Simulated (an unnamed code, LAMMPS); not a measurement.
# How settings change the result for liquid CsBr at 1100 K (100 atoms), part 3 of 3

One fixed geometry of liquid CsBr at 1100 K (100 atoms) is solved on a ladder of settings. A setting counts as converged where the r.m.s. difference of forces stays under 1 % of the r.m.s. force.

unnamed code; Kohn-Sham DFT, PBE, PAW (set soft_2), plane waves.

The cell: 50 Cs and 50 Br. The network of bonds at the start is that of the classical potential that made the cell. The ion parameters were fitted for water, not for melts. The Brillouin zone is sampled at Γ only, in a cell whose shortest periodic width is 18 Å. No spin–orbit coupling is included.

So far. Step 7 (Functional PBEsol): Forces differ from the reference by 65 meV/Å r.m.s., 14 % of their size; the pressure by -0.75 GPa and the gap by +0.022 eV. Step 8 (Other settings): Forces differ from the reference by 0.01 meV/Å r.m.s., 0.0022 % of their size, well within a tolerance of 1 %.

## (10) The reference in detail (continued)

Electrostatic potential energy in the ab plane at fractional z = 0.221, with atoms of Cs and Br within 0.2 Å of it. With pseudopotentials it is smooth inside the atoms' cores, unlike the true potential.

Ten even steps from '0' (-24 eV) to '9' (7 eV), each cell a mean:
```
98410026899999998753357899999999999999999999
97101105899999999988889999998889999999999999
98632258999999999999999998743357899999999999
99988899999999999999999997301004789999997679
99999999889999988899999997400015889999997579
99999999999998755578999999865568899999999999
99999999999987300037899999999999999999999999
99999999999987410037899999999999999999999999
99999999999998876788999999999853479999999999
99999999999999999999999999999400028999999999
99999999999999999743479999999721269999999999
99876568999999998300028998889999999877789999
98620103789999999731269974324789987311147999
98611101689999999999999840110378985011016899
99864346899999999999999862001589987422258999
99999999999999899999999987777885347888899988
89999999999877788999999999999960004999999988
99999999987410137898778899999986458999999999
88888999986101005898646899999999999999999999
87788899987410137899889999999999987667899999
98888999998877788899999999999999873002689999
99999999999999888876678997323799874224789999
99999999999999988620015883000389988778899999
99877788999999998500004887324799999999999999
```
Columns run along a (17.7 Å; values clipped at the 3rd and 97th percentile), rows up along b (17.7 Å). Atoms in or near the plane, at fractional coordinates: Cs at (0.84, 0.44), Cs at (0.65, 0.83), Cs at (0.10, 0.94), Cs at (0.30, 0.22), Cs at (0.12, 0.45), Br at (0.71, 0.59), Br at (0.44, 0.51), Br at (0.62, 0.06).

Mean Löwdin charges: Br -0.71, Cs +0.79 e (they miss 0.54 % of the electrons, so they add up to more than the cell's charge). The largest share in the top eV of filled states is Br p (96 % of the projected weight), and in the lowest eV of empty states Cs s (85 % of the projected weight).

## (11) Local order

Bonds and neighbours are counted at the geometry of the runs.

Density 3.16 g/cm³, 55.91 Å³ an atom.

g(r), total and by pair (bins of 0.2 Å):

| r (Å) | total | Br-Br | Br-Cs | Cs-Cs |
| --- | --- | --- | --- | --- |
| 2.80 | 0.05 | 0.00 | 0.11 | 0.00 |
| 3.00 | 0.72 | 0.00 | 1.44 | 0.00 |
| 3.20 | 1.85 | 0.00 | 3.72 | 0.00 |
| 3.40 | 1.81 | 0.00 | 3.63 | 0.00 |
| 3.60 | 1.79 | 0.14 | 3.38 | 0.27 |
| 3.80 | 0.99 | 0.24 | 1.73 | 0.24 |
| 4.00 | 0.98 | 0.45 | 1.45 | 0.55 |
| 4.20 | 0.79 | 0.81 | 0.61 | 1.11 |
| 4.40 | 0.97 | 1.29 | 0.73 | 1.11 |
| 4.60 | 0.93 | 1.77 | 0.38 | 1.18 |
| 4.80 | 1.10 | 1.54 | 0.54 | 1.77 |
| 5.00 | 0.93 | 1.35 | 0.39 | 1.57 |
| 5.20 | 0.94 | 1.46 | 0.40 | 1.52 |
| 5.40 | 1.07 | 1.64 | 0.46 | 1.71 |
| 5.60 | 1.05 | 1.59 | 0.51 | 1.58 |
| 5.80 | 1.03 | 1.69 | 0.66 | 1.12 |
| 6.00 | 0.89 | 1.44 | 0.65 | 0.84 |
| 6.20 | 0.96 | 0.88 | 0.81 | 1.35 |
| 6.40 | 1.01 | 0.91 | 0.94 | 1.26 |
| 6.60 | 0.87 | 0.98 | 0.74 | 1.02 |
| 6.80 | 1.03 | 0.92 | 1.15 | 0.89 |
| 7.00 | 0.97 | 0.98 | 1.14 | 0.62 |
| 7.20 | 1.24 | 0.69 | 1.66 | 0.96 |
| 7.40 | 0.94 | 0.30 | 1.45 | 0.56 |
| 7.60 | 1.01 | 1.13 | 1.11 | 0.68 |
| 7.80 | 0.98 | 0.52 | 1.39 | 0.61 |

Bonds by pair of elements; cutoffs follow the first minimum of g(r), held within bounds set by covalent radii, and pairs that aren't listed don't count as bonded:

| pair A-B | cutoff (Å) | bonds | mean length (Å) | spread (Å) | shortest (Å) | B about A | A about B |
| --- | --- | --- | --- | --- | --- | --- | --- |
| Br-Cs | 4.28 | 220 | 3.53 | 0.315 | 2.89 | 4.4 | 4.4 |

How many atoms have how many bonded neighbours:

| element | mean | 3 | 4 | 5 | 6 |
| --- | --- | --- | --- | --- | --- |
| Br | 4.4 | 5 | 23 | 19 | 3 |
| Cs | 4.4 | 3 | 27 | 17 | 3 |

With the cutoffs above, 46 % of Br atoms have 4 and 54 % of Cs atoms have 4 bonded neighbours.

A closer look about Cs17, whose charge lies farthest from its element's mean: 10 atoms, nearest first, numbered in the order of the input, with positions taken from that point.

| atom | x | y | z | distance (Å) | bonds | Löwdin charge (e) | Fx | Fy | Fz (eV/Å) |
| --- | --- | --- | --- | --- | --- | --- | --- | --- | --- |
| Cs17 | 0.00 | 0.00 | 0.00 | 0.00 | 6 | 0.76 | -0.58 | 0.81 | -0.25 |
| Br72 | 1.13 | -1.92 | 2.15 | 3.10 | 4 | -0.70 | 0.78 | -0.86 | 0.65 |
| Br51 | 0.80 | -1.87 | -2.63 | 3.32 | 6 | -0.69 | 0.24 | -0.17 | 0.33 |
| Br83 | 1.49 | 2.00 | -2.31 | 3.40 | 4 | -0.72 | 0.51 | 0.51 | 0.13 |
| Br99 | -2.51 | -2.15 | 0.89 | 3.42 | 4 | -0.71 | -0.09 | -0.38 | 0.04 |
| Br61 | 0.54 | 2.52 | 3.14 | 4.06 | 5 | -0.72 | 0.23 | -0.13 | -0.42 |
| Br78 | -2.77 | 2.52 | -1.61 | 4.07 | 5 | -0.70 | -0.05 | -0.35 | 0.06 |
| Cs36 | 3.71 | 0.52 | 2.38 | 4.44 | 4 | 0.81 | -0.16 | 0.10 | 0.52 |
| Cs42 | -2.61 | 3.42 | 1.70 | 4.62 | 4 | 0.79 | 0.04 | 0.19 | 0.04 |
| Cs1 | -4.86 | -0.15 | -0.21 | 4.87 | 4 | 0.80 | 0.68 | 1.09 | 0.05 |

The column of bonds counts only the pairs Br-Cs within 4.28 Å; other neighbours, such as metal atoms beside each other in a compound, aren't counted, and periodic images can show an atom twice.

## (12) Summary of results

```json
{
 "free energy per atom": "-4228.5438 eV/atom",
 "pressure": "1.609 GPa",
 "r.m.s. force component": "0.474 eV/Å",
 "gap (highest filled to lowest empty level)": "2.929 eV",
 "wall time of the 6 DFT runs": "6.1 min"
}
```

What this shows: Tightening the reference moves its forces by 0.0061 % with a cutoff of 600 eV, within the tolerance. No finished run tests a denser k-mesh on its own, so convergence there is open. Of the other numerical variants, scf.convergence.dr2_threshold = 1e-11 and scf.mixing.preconditioner = "ldos" (0.0022 %) and cutoff 250 eV (0.40 %) stay within 1 % of the reference. Among the changes of functional, dispersion, potentials or spin set against this reference, functional PBEsol moves the forces most, by 65 meV/Å r.m.s. (14 %).

Between filled and empty levels lie 2.93 eV (at Γ alone); a semilocal functional tends to put such gaps too low. In a disordered cell it changes from sample to sample and from frame to frame. With the cutoffs above, 46 % of Br atoms have 4 and 54 % of Cs atoms have 4 bonded neighbours.

**Limits.** The force components of 0.47 eV/Å r.m.s. reflect the temperature of the frame as well as the gap between the generating potential and DFT. The pressure of 1.6 GPa is that of one thermal frame, in which the classical model's bond lengths enter as well as the volume, without the kinetic term.

Measured cost of this study's runs, whether or not they are used above (CsBr, 100 atoms), on shared hosts:

| program | run | level | k-mesh | cutoff | hardware | runs | wall time |
| --- | --- | --- | --- | --- | --- | --- | --- |
| unnamed code | SCF and DOS | PBE | 1×1×1 | 420 eV | 8 threads of Arm Neoverse V2 | 2 | 59 to 71 s each |
| unnamed code | SCF and DOS | BLYP | 1×1×1 | 420 eV | 8 threads of Arm Neoverse V2 | 1 | 56 s |
| unnamed code | SCF and DOS | PBE | 1×1×1 | 600 eV | 8 threads of Arm Neoverse V2 | 1 | 90 s |
| unnamed code | SCF and DOS (altered settings) | PBE | 1×1×1 | 250 eV | 8 threads of Arm Neoverse V2 | 1 | 32 s |
| unnamed code | SCF and DOS | PBEsol | 1×1×1 | 420 eV | 8 threads of Arm Neoverse V2 | 1 | 56 s |

[Logs are printed without paths, hosts, clocks, repeated set-up lines and the standing remarks that a program may print on its own settings, such as how far it seeks lower states.]

[Hosts, paths, dates, database ids (printed as entryN), source tags and the programs' standing remarks are cut or masked in the printed files.]
